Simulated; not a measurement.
# Scatterers in a linear P chain, part 2 of 4

Which defect blocks the current most, and in which spin?

DFT LDA, plane waves, PAW; relaxation of a chain's period (the session's first sound run).

So far. Step 2 (Relaxation of atoms and period): The cell's length comes to 2.082 Å with no moment. Step 3 (Bands of the perfect wire): At the computed energy nearest the Fermi level there are 3 channels a spin, and the thermal average gives 3.00 G₀.

**4. Relaxing the junction, 16 atoms, spin none, defect one P replaced by Rb**

This step: DFT LDA, plane waves, PAW; relaxation of a junction in a chain, ends held.

System of this step: linear P chain, one P replaced by Rb. The cell holds 16 atoms: 15 P and 1 Rb. Its edges and angles: a = 7.500 Å, b = 7.500 Å, c = 35.342 Å, α = 90.0°, β = 90.0°, γ = 90.0°. Regions: held atoms, 7 atoms (7 P); free atoms, 9 atoms (8 P and 1 Rb). Vacuum lies along a and b. The structure's axis is c.

9 atoms at the defect are free to relax, while 7 stay where the perfect chain has them, so that the ends still repeat as a lead.

input.yaml reads:

```yaml
crystal:
  lattice:
    - [7.5, 0.0, 0.0]
    - [0.0, 7.5, 0.0]
    - [0.0, 0.0, 35.3417887778]
  atoms:
    - { symbol: P, position: [0.5, 0.5, 0.0] }
    - { symbol: P, position: [0.5, 0.5, 0.058902983] }
    - { symbol: P, position: [0.5, 0.5, 0.117805967] }
    - { symbol: P, position: [0.5, 0.5, 0.17670895] }
    - { symbol: P, position: [0.5, 0.5, 0.235611934] }
    - { symbol: P, position: [0.5, 0.5, 0.294514917] }
    - { symbol: P, position: [0.5, 0.5, 0.353417901] }
    - { symbol: P, position: [0.5, 0.5, 0.412320884] }
    - { symbol: Rb, position: [0.5, 0.5, 0.5] }
    - { symbol: P, position: [0.5, 0.5, 0.587679116] }
    - { symbol: P, position: [0.5, 0.5, 0.646582099] }
    - { symbol: P, position: [0.5, 0.5, 0.705485083] }
    - { symbol: P, position: [0.5, 0.5, 0.764388066] }
    - { symbol: P, position: [0.5, 0.5, 0.82329105] }
    - { symbol: P, position: [0.5, 0.5, 0.882194033] }
    - { symbol: P, position: [0.5, 0.5, 0.941097017] }
kpoints:
  mp_grid: { grid: [1, 1, 2] }
scf:
  occupations: { method: fermi_dirac, width: 0.05 }
hamiltonian:
  xc: lda
relax:
  constraints: [{ sites: [0, 1, 2, 3, 13, 14, 15] }]
  f_tol: 0.03
  max_steps: 40
```

The run is started by

```
dft run input.yaml --threads 4 --pin off --max-ram 8192MiB --backend cpu --events-out ev --progress --plain --runs-dir out
```

Numbers of over 12 decimals in the logs are rounded to 6 here.

Output:

```text
[...]
Crystal: 16 atoms, lattice volume = 1987.976 Å³
Basis set: ecut = 420 eV, 38911 PW (Γ)
Bands: 58, of which v1, the nominal top of the filled ones, is band 42 counted from 1 (41 counted from 0)
Symmetry: 16 space group operations
[...]
k-points: 2
[...]
SCF iter   1: F=—  HF=-14039.323830 eV  |F-HF|=—  |Δ(HF+E_count)|=         —  Δρ=5.27e-3  dr2=5.27e0  ethr=1.77e-3  ⟨swp⟩=8.5  Hψ=644  notcnv=0  defer=1
[...]
SCF iter   6: F=-14039.116325 eV  HF=-14039.116338 eV  |F-HF|=1.33e-5  |Δ(HF+E_count)|=   2.49e-5  Δρ=1.95e-5  dr2=2.15e-5  ethr=2.68e-8  ⟨swp⟩=5.0  Hψ=534  notcnv=0
SCF 1 converged in 6 iterations: F = -14039.116325 eV  dr2 = 2.15e-5
[...]
relax step   1: F+E_penalty+E_count = -14039.11632471 eV  Δ(F+E_penalty+E_count) = +0.000e0 eV  max|allowed force component| = 2.871e0 eV/Å  Δτ_max = 0.0000 Å  (6 SCF iters, dr2 threshold 2.25e-5 eV, accepted)
[...]
SCF iter   5: F=-14039.611538 eV  HF=-14039.611547 eV  |F-HF|=9.06e-6  |Δ(HF+E_count)|=   2.39e-6  Δρ=2.19e-5  dr2=1.68e-5  ethr=1.19e-7  ⟨swp⟩=4.0  Hψ=481  notcnv=0
SCF 2 converged in 5 iterations: F = -14039.611538 eV  dr2 = 1.68e-5
relax step   2: F+E_penalty+E_count = -14039.61153753 eV  Δ(F+E_penalty+E_count) = -4.952e-1 eV  max|allowed force component| = 1.097e0 eV/Å  Δτ_max = 0.0694 Å  (5 SCF iters, dr2 threshold 1.00e-4 eV, accepted)
SCF iter   1: F=—  HF=-14039.711818 eV  |F-HF|=—  |Δ(HF+E_count)|=         —  Δρ=1.48e-3  dr2=7.57e-2  ethr=1.18e-3  ⟨swp⟩=5.0  Hψ=327  notcnv=0  defer=10
[...]
SCF iter   5: F=-14039.688962 eV  HF=-14039.688973 eV  |F-HF|=1.10e-5  |Δ(HF+E_count)|=   2.24e-6  Δρ=1.92e-5  dr2=1.43e-5  ethr=8.96e-8  ⟨swp⟩=4.0  Hψ=517  notcnv=0
SCF 3 converged in 5 iterations: F = -14039.688962 eV  dr2 = 1.43e-5
relax step   3: F+E_penalty+E_count = -14039.68896221 eV  Δ(F+E_penalty+E_count) = -7.742e-2 eV  max|allowed force component| = 4.225e-1 eV/Å  Δτ_max = 0.0534 Å  (5 SCF iters, dr2 threshold 7.52e-5 eV, accepted)
[...]
relax step   4: F+E_penalty+E_count = -14039.70289418 eV  Δ(F+E_penalty+E_count) = -1.393e-2 eV  max|allowed force component| = 3.296e-1 eV/Å  Δτ_max = 0.0179 Å  (5 SCF iters, dr2 threshold 2.61e-5 eV, accepted)
[...]
relax step   5: F+E_penalty+E_count = -14039.73069581 eV  Δ(F+E_penalty+E_count) = -2.780e-2 eV  max|allowed force component| = 2.844e-1 eV/Å  Δτ_max = 0.0644 Å  (6 SCF iters, dr2 threshold 1.61e-5 eV, accepted)
[...]
relax step   6: F+E_penalty+E_count = -14039.72727777 eV  Δ(F+E_penalty+E_count) = +3.418e-3 eV  max|allowed force component| = 1.168e0 eV/Å  Δτ_max = 0.1674 Å  (6 SCF iters, dr2 threshold 4.92e-5 eV, rejected (line search))
[...]
relax step   7: F+E_penalty+E_count = -14039.75703561 eV  Δ(F+E_penalty+E_count) = -2.634e-2 eV  max|allowed force component| = 1.624e-1 eV/Å  Δτ_max = 0.0837 Å  (8 SCF iters, accepted)
[...]
relax step   8: F+E_penalty+E_count = -14039.76427995 eV  Δ(F+E_penalty+E_count) = -7.244e-3 eV  max|allowed force component| = 5.474e-2 eV/Å  Δτ_max = 0.0296 Å  (5 SCF iters, dr2 threshold 8.60e-6 eV, accepted)
[...]
relax step   9: F+E_penalty+E_count = -14039.76467280 eV  Δ(F+E_penalty+E_count) = -3.928e-4 eV  max|allowed force component| = 4.017e-2 eV/Å  Δτ_max = 0.0140 Å  (7 SCF iters, accepted)
SCF iter   1: F=—  HF=-14039.765169 eV  |F-HF|=—  |Δ(HF+E_count)|=         —  Δρ=7.39e-5  dr2=4.60e-4  ethr=1.12e-5  ⟨swp⟩=2.0  Hψ=230  notcnv=0  defer=9
[...]
SCF iter   5: F=-14039.764720 eV  HF=-14039.764720 eV  |F-HF|=3.73e-9  |Δ(HF+E_count)|=   2.44e-8  Δρ=9.03e-7  dr2=1.38e-8  ethr=1.19e-10  ⟨swp⟩=6.0  Hψ=454  notcnv=0
SCF 10 converged in 5 iterations: F = -14039.764720 eV  dr2 = 1.38e-8
relax step  10: F+E_penalty+E_count = -14039.76472023 eV  Δ(F+E_penalty+E_count) = -4.744e-5 eV  max|allowed force component| = 2.172e-2 eV/Å  Δτ_max = 0.0034 Å  (5 SCF iters, accepted)
SCF converged after 5 iterations
Free energy (F): -14039.764720 eV
[...]
Internal energy: -14039.749144 eV  (E = F + TS)
E sigma→0 (E₀):  -14039.756932 eV
Entropy (-TS):   -0.015576 eV (-0.973 meV/atom)
Fermi energy:    -3.310800 eV
[...]
--- Forces (eV/Å), atoms counted from 1 ---
  atom   1  P      0.00000000    -0.00000000     0.00000000
  atom   2  P      0.00000000     0.00000000    -0.56729633
  atom   3  P      0.00000000     0.00000000    -0.22522006
  atom   4  P      0.00000000    -0.00000000     0.87571649
  atom   5  P      0.00000000    -0.00000000    -0.01228901
  atom   6  P     -0.00000000     0.00000000    -0.01824153
  atom   7  P      0.00000000     0.00000000    -0.00165809
  atom   8  P      0.00000000     0.00000000     0.02172152
  atom   9  Rb     0.00000000     0.00000000     0.00000000
  atom  10  P      0.00000000    -0.00000000    -0.02172152
  atom  11  P      0.00000000     0.00000000     0.00165809
  atom  12  P     -0.00000000     0.00000000     0.01824153
  atom  13  P      0.00000000     0.00000000     0.01228901
  atom  14  P      0.00000000     0.00000000    -0.87571649
  atom  15  P      0.00000000     0.00000000     0.22522006
  atom  16  P      0.00000000     0.00000000     0.56729633
  max |Σ_I F_I| component: 3.72e-23 eV/Å
--- Relaxed structure (10 steps of the walk, 9 accepted, 0 SCFs on fresh bases) ---
  F+E_penalty+E_count = -14039.76472023 eV   max|allowed force component| = 2.172e-2 eV/Å
  atoms:
    - { symbol: P, position: [0.5, 0.5, 0.0] }
    - { symbol: P, position: [0.5, 0.5, 0.058903] }
    - { symbol: P, position: [0.5, 0.5, 0.117805967] }
    - { symbol: P, position: [0.5, 0.5, 0.176709] }
    - { symbol: P, position: [0.5, 0.5, 0.232778] }
    - { symbol: P, position: [0.5, 0.5, 0.301480] }
    - { symbol: P, position: [0.5, 0.5, 0.358411] }
    - { symbol: P, position: [0.5, 0.5, 0.413295] }
    - { symbol: Rb, position: [0.5, 0.5, 0.5] }
    - { symbol: P, position: [0.5, 0.5, 0.586705] }
    - { symbol: P, position: [0.5, 0.5, 0.641589] }
    - { symbol: P, position: [0.5, 0.5, 0.698520] }
    - { symbol: P, position: [0.5, 0.5, 0.767222] }
    - { symbol: P, position: [0.5, 0.5, 0.82329105] }
    - { symbol: P, position: [0.5, 0.5, 0.882194] }
    - { symbol: P, position: [0.5, 0.5, 0.941097017] }
```

Run time: 11 s. Hardware: 4 threads of AMD EPYC 9R45, shared host; peak memory 1.7 GiB.

Step by step:

```csv
step,energy less that of the first step (eV),largest force component (eV/Å)
1,0.0000,2.8712
2,-0.4952,1.0971
3,-0.5726,0.4225
4,-0.5866,0.3296
5,-0.6144,0.2844
6,-0.6110,1.1676
7,-0.6407,0.1624
8,-0.6480,0.0547
9,-0.6483,0.0402
10,-0.6484,0.0217
```

Relaxation step 6 was tried and not accepted.

The run keeps the 16 symmetry operations that it works with, so distortions that break them were not tested.

The atoms that moved most (Å):

```csv
atom,dx,dy,dz,length
P6,0.000,0.000,0.246,0.246
P12,0.000,0.000,-0.246,0.246
P7,0.000,0.000,0.176,0.176
P11,0.000,0.000,-0.176,0.176
P13,0.000,0.000,0.100,0.100
P5,0.000,0.000,-0.100,0.100
P8,0.000,0.000,0.034,0.034
P10,0.000,0.000,-0.034,0.034
```

This step gave:

```yaml
energy_at_zero_smearing: -14039.7569 eV
```

The largest force component on a free atom ends at 0.022 eV/Å, under the limit of 0.03. Rb ends nearest to P at 3.06 Å and P at 3.06 Å.

**5. Transmission, 16 atoms, defect one P replaced by Rb**

This step: DFT LDA, plane waves, PAW; transmission of a junction in a chain.

The cell is now read as a scatterer between two semi-infinite leads, named by two sites one period apart. The scattering states in its self-consistent potential are matched to the leads' states at each energy. One point across is taken, as for a wire in vacuum.

input.yaml reads:

```yaml
crystal:
  lattice:
    - [7.5, 0.0, 0.0]
    - [0.0, 7.5, 0.0]
    - [0.0, 0.0, 35.3417887778]
  atoms:
    - { symbol: P, position: [0.5, 0.5, 0.0] }
    - { symbol: P, position: [0.5, 0.5, 0.058902983] }
    - { symbol: P, position: [0.5, 0.5, 0.117805967] }
    - { symbol: P, position: [0.5, 0.5, 0.17670895] }
    - { symbol: P, position: [0.5, 0.5, 0.232777776] }
    - { symbol: P, position: [0.5, 0.5, 0.3014795731] }
    - { symbol: P, position: [0.5, 0.5, 0.3584107397] }
    - { symbol: P, position: [0.5, 0.5, 0.4132947362] }
    - { symbol: Rb, position: [0.5, 0.5, 0.5] }
    - { symbol: P, position: [0.5, 0.5, 0.5867052638] }
    - { symbol: P, position: [0.5, 0.5, 0.6415892603] }
    - { symbol: P, position: [0.5, 0.5, 0.6985204269] }
    - { symbol: P, position: [0.5, 0.5, 0.767222224] }
    - { symbol: P, position: [0.5, 0.5, 0.82329105] }
    - { symbol: P, position: [0.5, 0.5, 0.882194033] }
    - { symbol: P, position: [0.5, 0.5, 0.941097017] }
kpoints:
  mp_grid: { grid: [1, 1, 4] }
scf:
  occupations: { method: fermi_dirac, width: 0.05 }
hamiltonian:
  xc: lda
output:
  transmission:
    e_range: [-2, 2]
    de: 0.035
    kmesh: [1, 1]
    reduced_basis: true
    leads: [[15, 0]]
  dos: { projected: true, e_range: [-4, 3] }
  write_potential: true
  write_density: true
  volumetric_format: npy
  elf: true
```

Output:

```text
[...]
Crystal: 16 atoms, lattice volume = 1987.976 Å³
Basis set: ecut = 420 eV, 38911 PW (Γ)
Bands: 58, of which v1, the nominal top of the filled ones, is band 42 counted from 1 (41 counted from 0)
Symmetry: 16 space group operations
[...]
k-points: 3 of 4
[...]
SCF iter   1: F=—  HF=-14039.844275 eV  |F-HF|=—  |Δ(HF+E_count)|=         —  Δρ=4.57e-3  dr2=9.83e-1  ethr=1.77e-3  ⟨swp⟩=8.7  Hψ=1031  notcnv=0  defer=5
[...]
SCF iter   8: F=-14039.765094 eV  HF=-14039.765094 eV  |F-HF|=1.01e-8  |Δ(HF+E_count)|=   3.44e-8  Δρ=1.12e-6  dr2=3.59e-8  ethr=1.19e-10  ⟨swp⟩=13.0  Hψ=836  notcnv=0
SCF 1 converged in 8 iterations: F = -14039.765094 eV  dr2 = 3.59e-8
[...]
transmission: 44 of 264 steps passed
transmission: 88 of 264 steps passed
[...]
transmission: 264 of 264 steps passed
WARN: The output density's exchange-correlation potential varies sharply where the density is thin. Do not read a vacuum level from v_tot or v_xc, or from such a field of the output density. On a cell that repeats whose density bears no net charge and no dipole along the vacuum's axis use v_es (v_loc + v_h of the components); under efield.dipole_correction with no amplitude use v_es + v_field, which holds any externa [...]
SCF converged after 8 iterations
Free energy (F): -14039.765094 eV
[...]
Internal energy: -14039.749774 eV  (E = F + TS)
E sigma→0 (E₀):  -14039.757434 eV
Entropy (-TS):   -0.015320 eV (-0.958 meV/atom)
Fermi energy:    -3.311733 eV
[...]
--- Band table (eV) ---
  k-point 0: bands = [... 38 lower, -3.8860, -3.5905, -3.5905, -3.5403, -3.0651, -3.0651, -2.1748, -2.1748, ... 12 higher]
  k-point 1: bands = [... 38 lower, -3.8750, -3.6033, -3.6033, -3.5685, -3.0570, -3.0570, -2.1860, -2.1860, ... 12 higher]
  k-point 2: bands = [... 38 lower, -3.8634, -3.6166, -3.6166, -3.5968, -3.0491, -3.0491, -2.1970, -2.1970, ... 12 higher]
--- Transmission ---
  basis      : 497 plane waves across, 44 finite elements along
  points     : 1, standing for a mesh of 1 x 1
[...]
crystal 0  : P1, at the sites [15, 0], period 2.0817 Å, over 14.57 Å; its Hamiltonian steps by up to 100.5 meV: too much for a lead, lay more layers or, if its atoms are ordered, name the step of that order
[...]
filled         : 63.3 meV under the level at which it is neutral
    channels       : 3.000000e0 a spin
[...]
junction   : crystal 0 to crystal 0, 0.35 to 33.61 Å
    transmission   : 8.810657e-3 a spin
    error estimate : 3.784848e-6 a spin from the reduction of the transverse basis, at the most 4.633771e-4 at 1.990000 eV
    conductance    : 1.2216e12 S/m² at 300 K (1.2211e12 on every other energy)
    error estimate : 0.0 % from the energy spacing and 0.0 % from band edges of the leads and from resonances (wavevectors taken as independent; lower de), 0.0 % from the reduction of the transverse basis, 52.6 % from the steps of its leads' Hamiltonians or their offsets (lay more layers), 13.5 % from the distance to neutral
    resistance     : 8.1616e-1 Ω µm² beyond half of each lead's own
```

The job ended after 11 s (4 threads; peak memory 2.4 GiB; 39 s of CPU time).

Numbers from this step:

```yaml
energy_at_zero_smearing: -14039.7574 eV
transmission_at_the_energy_nearest_the_fermi_level_one_spin: 0.008811
step_of_the_lead_s_hamiltonian: 100.5 meV
conductance_of_the_junction: 0.008869 G₀
```

Table of transmission, one spin by energy, zero at the Fermi level:

```csv
energy (eV),"transmission, one spin"
-2.00,0.0270
-1.90,0.0225
-1.79,0.0186
-1.69,0.0154
-1.58,0.0128
-1.48,0.0107
-1.37,0.00908
-1.23,0.00744
-1.12,0.00656
-1.02,0.00600
-0.92,0.00598
-0.81,0.00735
-0.70,0.0134
-0.60,0.0326
-0.49,0.0574
-0.39,0.0494
-0.28,0.0287
-0.18,0.0166
-0.07,0.0108
-0.01,0.00881
0.07,0.00754
0.17,0.00647
0.28,0.00598
0.38,0.00584
0.48,0.00595
0.59,0.00629
0.69,0.00687
0.80,0.00772
0.91,0.00894
1.01,0.0107
1.11,0.0132
1.22,0.0170
1.36,0.0254
1.47,0.0366
1.57,0.0559
1.68,0.0912
1.78,0.161
1.89,0.318
1.99,0.737
```

The open channels of the lead, one spin stays at 3 for energy from -2 to 1.99 eV.

Projected DOS an atom over height of the atomic layer and energy from the Fermi level. Layers: P P P P P P P P Rb P P P P P P P (hydrogen named only where alone); broadened by a Gaussian of 0.15 eV, since few k-points sample the long cell.

Ten even steps from '_' (0.00 states/eV) to '@' (4.46 states/eV), each cell a mean:
```
....__....______________....__..
==..__--::__....__....__::--__..
..______________________________
________________________________
__::..__::____..__..____::__..::
__....__::____..__..____::__....
..__..__..::__::__::__::..__..__
::..::....++__==__==__++....::..
__..__..__==__--__--__==__..__..
--__--__::::__..__..__::::__--__
..__..__..______________..__..__
__::..__..______________..__..::
__==::..--..__________..--..::==
....____..______________..____..
==::__--::__::..__..::__::--__::
--::--++----@@++__++@@----++--::
--==++**----##--__--##----**++==
::::::::..______________..::::::
..______________________________
________________________________
________________________________
________________________________
```
Columns: height of the atomic layer (Å) from 0 to 33.3 (not evenly spaced); rows upwards: energy from the Fermi level (eV) from -3.98 to 1.47.

Valence density in the ca plane at fractional y = 0.500, with atoms of P and Rb within 0.2 Å of it. It is the smooth field of the valence electrons, not physical close to the nuclei.

Ten even steps from '0' (0.0 e/Å³) to '9' (2.0 e/Å³), each cell a mean:
```
00000000000000000000000000000000000000000000
00000000000000000000000000000000000000000000
00000000000000000000000000000000000000000000
00000000000000000000000000000000000000000000
00000000000000000000000000000000000000000000
00000000000000000000000000000000000000000000
10000001100000000110000000110000001100000000
22110122211222212222100013552100012222122221
22321232333322333323210037997200123233332333
01322320134410354201310149779410131024530144
11322221234421344212310149998310132124431243
33211133322232322333210025874100123332232322
11100011111111111111100001221000011111111111
00000000000000000000000000000000000000000000
00000000000000000000000000000000000000000000
00000000000000000000000000000000000000000000
00000000000000000000000000000000000000000000
00000000000000000000000000000000000000000000
00000000000000000000000000000000000000000000
00000000000000000000000000000000000000000000
```
Columns run along c (16.0 Å, from fractional 0.23 to 0.68 of the cell), rows up along a (7.5 Å). Atoms in or near the plane, at fractional coordinates: P at (0.23, 0.50), P at (0.30, 0.50), P at (0.36, 0.50), P at (0.41, 0.50), Rb at (0.50, 0.50), P at (0.59, 0.50), P at (0.64, 0.50).

Electrostatic potential energy in the ca plane at fractional y = 0.500, with atoms of P and Rb within 0.2 Å of it. With pseudopotentials it is smooth inside the atoms' cores, unlike the true potential.

Ten even steps from '0' (-71 eV) to '9' (2 eV), each cell a mean:
```
99999999999999999999999999999999999999999999
99999999999999999999999999999999999999999999
99999999999999999999999999999999999999999999
99999999999999999999999999999999999999999999
99999999999999999999999999999999999999999999
99999999999999999999999999999999999999999999
99999999999999999999999998888999999999999999
77899977789876898777899987557899987778876789
12588731268521477313799873003789862137741268
00378600047300165000589860001689840015610037
00378610157400266101689861002789851016620047
44789864578754688545899985226899985468864578
88999988899988899888999988778899998889988899
99999999999999999999999999889999999999999999
99999999999999999999999999999999999999999999
99999999999999999999999999999999999999999999
99999999999999999999999999999999999999999999
99999999999999999999999999999999999999999999
99999999999999999999999999999999999999999999
99999999999999999999999999999999999999999999
```
Columns run along c (16.0 Å, from fractional 0.23 to 0.68 of the cell; values clipped at the 3rd and 97th percentile), rows up along a (7.5 Å). Atoms in or near the plane, at fractional coordinates: P at (0.23, 0.50), P at (0.30, 0.50), P at (0.36, 0.50), P at (0.41, 0.50), Rb at (0.50, 0.50), P at (0.59, 0.50), P at (0.64, 0.50).

ELF in the ca plane at fractional y = 0.500, with atoms of P and Rb within 0.2 Å of it. It is the smooth field of the valence electrons, not physical close to the nuclei.

Ten even steps from '0' (0.00) to '9' (0.90), each cell a mean:
```
00000000000000000000000000000000000000000000
00000000000000000000000000000000000000000000
00000000000000000011100000000000111100000000
11000012210000001223320000000000233221000000
33200145421122122455531000000001355542212211
66421377643444444677751002331001577764444443
88742699865677666899971026775202799876677765
89964799877888888899982169998512899988888887
45875874578853788547982289779723897358863588
00686820068600487102982388128823991028830178
02775841268720598204982388449823993038950288
78964898877877888779982179999612899778887887
89853699876788777899971047997302799987778876
77632488754566555788861013553102688875556654
44311256532233333566641000110001466653333322
22100123211111112344420000000001344321111111
00000011100000000112210000000000122110000000
00000000000000000000000000000000000000000000
00000000000000000000000000000000000000000000
00000000000000000000000000000000000000000000
```
Columns run along c (16.0 Å, from fractional 0.23 to 0.68 of the cell), rows up along a (7.5 Å). Atoms in or near the plane, at fractional coordinates: P at (0.23, 0.50), P at (0.30, 0.50), P at (0.36, 0.50), P at (0.41, 0.50), Rb at (0.50, 0.50), P at (0.59, 0.50), P at (0.64, 0.50).

By hand: the program gives 1.2216 × 10^12 S/m² over the cell's cross-section of 56.25 Å² = 5.625 × 10^-19 m², so one cell conducts 6.872 × 10^-7 S. Divided by G0 = 2e²/h = 7.748 × 10^-5 S this is 0.00887 G0, a resistance of 1455 kΩ.

The conductance is 0.00887 G₀, with 3 channels a spin open in the lead. The lead's Hamiltonian steps by 100.5 meV, which the program calls too much for a lead. The largest term of the program's error estimate is 53 %.

(Part 2 of 4 ends here.)

[Logs are printed without paths, hosts, clocks, repeated set-up lines and the standing remarks that a program may print on its own settings, such as how far it seeks lower states.]

[Hosts, paths, dates, database ids (printed as entryN), source tags and the programs' standing remarks are cut or masked in the printed files.]
